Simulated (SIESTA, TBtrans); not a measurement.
# Green-function transport: 5 atomic layers of Ge(001), Ge-terminated, between Au(100) leads (relaxed at zero bias, lead layers held), part 3 of 3

Which level of theory is enough for the transmission of 5 atomic layers of Ge(001), Ge-terminated, between Au(100) leads (relaxed at zero bias, lead layers held)? The current runs along the third cell vector; the first and last atoms are layers of the leads.

SIESTA 5.4.2 and TBtrans 5.4.2; PBE, numerical atomic orbitals (DZP), PseudoDojo norm-conserving files converted to PSML; other levels are named step by step (the session's first sound run).

So far, conductance (G₀): step 5 (T(E) at 0 V, case PBE, DZP, periodic) 0.624. Also open channels of the lead: step 5 1.92.

### Step 6. The junction at zero bias, case basis SZP

This step: PBE, numerical atomic orbitals (SZP), PseudoDojo norm-conserving files converted to PSML; periodic run of the junction (SIESTA 5.4.2).

Changed here: basis SZP. A smaller basis is cheaper as a rule and a larger one more complete; the conductance shows what that is worth. The electrode was run again at this level first.

Input file DEV.fdf:

```
SystemLabel DEV
NumberOfAtoms 31
NumberOfSpecies 2
%block ChemicalSpeciesLabel
  1 79 Au
  2 32 Ge
%endblock ChemicalSpeciesLabel
LatticeConstant 1.0 Ang
%block LatticeVectors
  4.170000 0.000000 0.000000
  0.000000 4.170000 0.000000
  0.000000 0.000000 33.895206
%endblock LatticeVectors
AtomicCoordinatesFormat Ang
%block AtomicCoordinatesAndAtomicSpecies
  0.000000 0.000000 1.042500 1
  2.085000 2.085000 1.042500 1
  2.085000 0.000000 3.127500 1
  0.000000 2.085000 3.127500 1
  0.000000 0.000000 5.212500 1
  2.085000 2.085000 5.212500 1
  2.085000 0.000000 7.297500 1
  0.000000 2.085000 7.297500 1
  0.000000 0.000000 9.327033 1
  2.085000 2.085000 9.306190 1
  2.085000 -0.000000 11.242937 1
  0.000000 2.085000 11.523437 1
  0.000001 -0.000000 13.053064 2
  2.085000 0.000000 14.498871 2
  2.085000 2.085000 15.904461 2
  -0.000000 2.085000 17.309214 2
  0.000000 -0.000001 18.759208 2
  2.085000 -0.000000 20.292375 1
  -0.000000 2.085000 20.581084 1
  0.000000 -0.000000 22.507611 1
  2.085000 2.085000 22.533614 1
  2.085000 0.000000 24.559037 1
  -0.000000 2.085000 24.563464 1
  0.000000 0.000000 26.597706 1
  2.085000 2.085000 26.597706 1
  2.085000 0.000000 28.682706 1
  0.000000 2.085000 28.682706 1
  0.000000 0.000000 30.767706 1
  2.085000 2.085000 30.767706 1
  2.085000 0.000000 32.852706 1
  0.000000 2.085000 32.852706 1
%endblock AtomicCoordinatesAndAtomicSpecies
XC.Functional GGA
XC.Authors PBE
PAO.BasisSize SZP
PAO.EnergyShift 0.01 Ry
PAO.SplitNorm 0.15
Mesh.Cutoff 300 Ry
ElectronicTemperature 300 K
Spin non-polarized
MaxSCFIterations 200
SCF.MustConverge true
SCF.DM.Tolerance 0.0001
SCF.H.Tolerance 0.001 eV
SCF.Mixer.Method Pulay
SCF.Mixer.Weight 0.05
SCF.Mixer.History 10
WriteMullikenPop 1
%block kgrid.MonkhorstPack
  6 0 0 0.0
  0 6 0 0.0
  0 0 2 0.0
%endblock kgrid.MonkhorstPack
%block TS.Elecs
  Left
  Right
%endblock TS.Elecs
%block TS.Elec.Left
  HS ELEC.TSHS
  DM-init bulk
  chemical-potential Left
  semi-inf-direction -A3
  electrode-position 1
  bulk true
  Eta 0.0001 eV
  Out-of-core true
  tbt.Out-of-core false
%endblock TS.Elec.Left
%block TS.Elec.Right
  HS ELEC.TSHS
  DM-init bulk
  chemical-potential Right
  semi-inf-direction +A3
  electrode-position end -1
  bulk true
  Eta 0.0001 eV
  Out-of-core true
  tbt.Out-of-core false
%endblock TS.Elec.Right
%block TS.ChemPots
  Left
  Right
%endblock TS.ChemPots
%block TS.ChemPot.Left
  mu V/2
  contour.eq
    begin
      C-Left
      T-Left
    end
%endblock TS.ChemPot.Left
%block TS.Contour.C-Left
  part circle
  from -130.0 eV + V/2 to -10 kT + V/2
  points 40
  method g-legendre
%endblock TS.Contour.C-Left
%block TS.Contour.T-Left
  part tail
  from prev to inf
  points 10
  method g-fermi
%endblock TS.Contour.T-Left
%block TS.ChemPot.Right
  mu -V/2
  contour.eq
    begin
      C-Right
      T-Right
    end
%endblock TS.ChemPot.Right
%block TS.Contour.C-Right
  part circle
  from -130.0 eV - V/2 to -10 kT - V/2
  points 40
  method g-legendre
%endblock TS.Contour.C-Right
%block TS.Contour.T-Right
  part tail
  from prev to inf
  points 10
  method g-fermi
%endblock TS.Contour.T-Right
TS.Elecs.Neglect.Principal true
TS.Contours.Eq.Pole 2.5 eV
%block TS.Contours.nEq
  neq
%endblock TS.Contours.nEq
%block TS.Contour.nEq.neq
  part line
  from -|V|/2 - 5 kT to |V|/2 + 5 kT
  delta 0.02 eV
  method mid-rule
%endblock TS.Contour.nEq.neq
Diag.ParallelOverK true
SaveElectrostaticPotential true
DM.UseSaveDM true
SolutionMethod diagon
TS.HS.Save true
```

On the command line:

```bash
$ OMP_NUM_THREADS=1 mpirun -n 4 siesta DEV.fdf > szp.scf0.out
```

The program printed:

```text
[...]
initatomlists: Number of atoms, orbitals, and projectors:     31   408   740
siesta: k-grid: Number of k-points = 46
Attempting to read DM from file... Failed...
InitMesh: MESH = 48 x 48 x 360 = 829440
[...]
iscf     Eharris(eV)        E_KS(eV)     FreeEng(eV)     dDmax    Ef(eV) dHmax(eV)
[...]
scf:   22  -116951.615307  -116951.615308  -116951.635675  0.000080 -1.939988  0.001356
   scf:   23  -116951.615305  -116951.615307  -116951.635676  0.000059 -1.940068  0.001167
   scf:   24  -116951.615303  -116951.615305  -116951.635676  0.000028 -1.940155  0.001050
   scf:   25  -116951.615303  -116951.615304  -116951.635676  0.000018 -1.940205  0.000822
[...]
SCF Convergence by DM+H criterion
max |DM_out - DM_in|         :     0.0000184793
max |H_out - H_in|      (eV) :     0.0008215770
SCF cycle converged after 25 iterations
siesta:         Total = -116951.615304
siesta:         Fermi =      -1.940205
Job completed
```

It took 1.9 min on 4 MPI ranks of Arm Neoverse V1, shared host; peak memory 1.1 GiB.

Numbers from this step:

```
free energy  : -116951.6357 eV
Fermi energy : -1.940 eV
orbitals     : 408
lead step    : -0.03196 eV
```

Counted from each run's Fermi level, the end layer's on-site energies lie 0.032 eV from those of the bulk electrode, a small step on average. The largest force on an atom between the electrode layers is 0.57 eV/Å.

### Step 7. Transmission at zero bias, case basis SZP

This step: PBE, numerical atomic orbitals (SZP), PseudoDojo norm-conserving files converted to PSML; Hamiltonian of the periodic cell between leads' self-energies (TBtrans 5.4.2).

Input file TBT.fdf:

```
TS.Voltage 0 eV
TBT.HS DEV.TSHS
%block TBT.k
  12 0 0 0.0
  0 12 0 0.0
  0 0 1 0.0
%endblock TBT.k
%block TBT.Contour.line
  from -1.02 eV to 1.02 eV
  delta 0.04 eV
  method mid-rule
%endblock TBT.Contour.line
TBT.T.Bulk true
TBT.DOS.Gf true
TBT.T.Eig 0
TBT.Elecs.Eta 0.0001 eV
%include DEV.fdf
```

On the command line:

```bash
$ OMP_NUM_THREADS=1 mpirun -n 4 tbtrans TBT.fdf > szp.tbt0.out
```

The program printed:

```text
[set-up: chosen lines alone; mixer, timer, moment and ruler lines and repeats of a warning are left out throughout]
                           *  WELCOME TO TBtrans  *
reinit: Reading from file TBT.fdf
reinit: System Label: DEV
tbt: Number of transport k-points = 74
tbt: Electronic temperature (reference)             =  300.0000 K
tbt: No applied bias
tbt:           >> Electrodes <<
tbt: >> Left
tbt:   Chemical shift                               =    0.000000 eV
tbt:   Electronic temperature                       =  300.000000 K
[...]
tbt:   Electronic temperature                       =  300.000000 K
tbt:   Electrode self-energy imaginary Eta          =  0.1000E-03 eV
ts:              >> TBtrans contour <<
 Left principal cell is perfect!
 Right principal cell is perfect!
Region (15): [A]-device
  [ 9 -- 23 ]
  [ 1 -- 8 ]
  [ 9 -- 14 ]
  [ 24 -- 31 ]
  [ 17 -- 23 ]
Region (3): [TRI] device region
tbt: [memory] sum of electrode and sparse: 5.892 MB
tbt: Estimated file size of DEV.TBT.nc: 5.925 MB
[...]
Currents (ensure entire Fermi function window):
Left -> Right, V [V] / I [A]:  0.00000     V /  0.00000     A
Left -> Right, V [V] / P [W]:  0.00000     V /  0.00000     W
```

Elapsed: 2.1 min, on 4 MPI ranks; peak memory 0.19 GiB.

This step gave:

```
transmission at the Fermi level : 0.6193
open channels of the lead       : 1.868
conductance                     : 0.6210 G₀
conductance per area            : 2.77e14 S/m²
```

One spin. Transmission against energy, zero at the Fermi level:

energy (eV), transmission and a bar from the least value:
```
   -1.000      0.582 ##########
   -0.920      0.581 ##########
   -0.880      0.565 ########
   -0.800      0.503 
   -0.720      0.516 ##
   -0.640      0.556 ######
   -0.600      0.574 #########
   -0.520      0.599 ############
   -0.440      0.626 ###############
   -0.360      0.649 ##################
   -0.320      0.658 ###################
   -0.240      0.630 ################
   -0.160      0.596 ############
   -0.120      0.616 ##############
   -0.040      0.620 ##############
    0.000      0.619 ##############
    0.040      0.621 ###############
    0.120      0.643 #################
    0.160      0.650 ##################
    0.240      0.671 #####################
    0.280      0.682 ######################
    0.320      0.682 ######################
    0.360      0.665 ####################
    0.440      0.672 #####################
    0.520      0.703 #########################
    0.600      0.715 ##########################
    0.640      0.721 ###########################
    0.720      0.727 ############################
    0.800      0.737 #############################
    0.880      0.745 ##############################
    0.920      0.727 ############################
    1.000      0.687 #######################
```

The conductance is 0.621 G0, within 0.5 % of that of the case PBE, DZP, periodic. Per area that is a resistance of 0.00361 Ω µm², or 2.42 fΩ m² once the contact resistance of the lead's 1.885 channels (thermal mean) is taken off.

### Step 8. The ladder of levels

This step: transmission of one junction over levels of basis, functional and code, with cost (SIESTA post-processed).

The levels are set side by side. They share one geometry, unless a row names other leads, so they differ by the settings that each row names.

Times from shared hosts. Ladder, by row:

```csv
level,program,"T at E_F, sum over listed spins",conductance (G0),r.m.s. of T(E) from the first row,"core-minutes, all zero-bias steps"
"PBE, DZP, periodic",TBtrans,0.6246,0.624,0,45.82
basis SZP,TBtrans,0.6193,0.621,0.01777,16.3
```

1e-10 stands for smaller values and for energies where a level's lead has no channel. The transmission by energy, zero at the Fermi level:

```
energy (eV)  PBE, DZP, periodic  basis SZP
     -1.000               0.605      0.582
     -0.920               0.580      0.581
     -0.800               0.543      0.503
     -0.720               0.510      0.516
     -0.600               0.570      0.574
     -0.520               0.606      0.599
     -0.440               0.618      0.626
     -0.320               0.643      0.658
     -0.280               0.661      0.650
     -0.240               0.643      0.630
     -0.160               0.601      0.596
     -0.040               0.623      0.620
      0.000               0.625      0.619
      0.040               0.625      0.621
      0.160               0.654      0.650
      0.240               0.677      0.671
      0.320               0.694      0.682
      0.440               0.674      0.672
      0.520               0.689      0.703
      0.600               0.731      0.715
      0.720               0.750      0.727
      0.800               0.773      0.737
      0.920               0.763      0.727
      1.000               0.713      0.687
```

### Step 9. Summary of results

```yaml
conductance_pbe_dzp_periodic: 0.624 G₀
conductance_basis_szp: 0.621 G₀
largest_force_component_left_on_a_free_atom_in_the_relaxation_shown_at_its_settings: 0.0816 eV/Å
```

The conductance is 0.624 G0 by PBE, DZP, periodic and spans 0.621 (basis SZP) to 0.624 G0 (PBE, DZP, periodic) over the 2 levels of the ladder counted here; side tests aren't counted. So the choice hardly matters here. In the case PBE, DZP, periodic the junction passes 33 % of what the lead's channels allow. Among rungs that give a conductance the cost spans 16 to 46 core-minutes on shared hosts, where costs within about 30 % count as alike and the number of cycles enters too; among the ladder's rungs the cheapest within 10 % of the conductance by PBE, DZP, periodic is basis SZP, a match at the Fermi level that need not hold over the whole curve. The transverse mesh and the energy step were not refined, so the conductance is not shown to be converged. The film is strained to the lead's lattice, with one termination and registry. Spin-orbit coupling is left out. Of the session's 8 records, 1 is not shown: repeated electrode runs and relaxations, cycles of the same form as earlier ones, some side tests of settings, or summaries that rest on unsound runs.

[Logs are printed without paths, hosts, clocks, repeated set-up lines and the standing remarks that a program may print on its own settings, such as how far it seeks lower states.]

[Hosts, paths, dates, database ids (printed as entryN), source tags and the programs' standing remarks are cut or masked in the printed files.]

[The hand estimate by Mott's formula is printed only where it lies within 25 % of the full integral.]
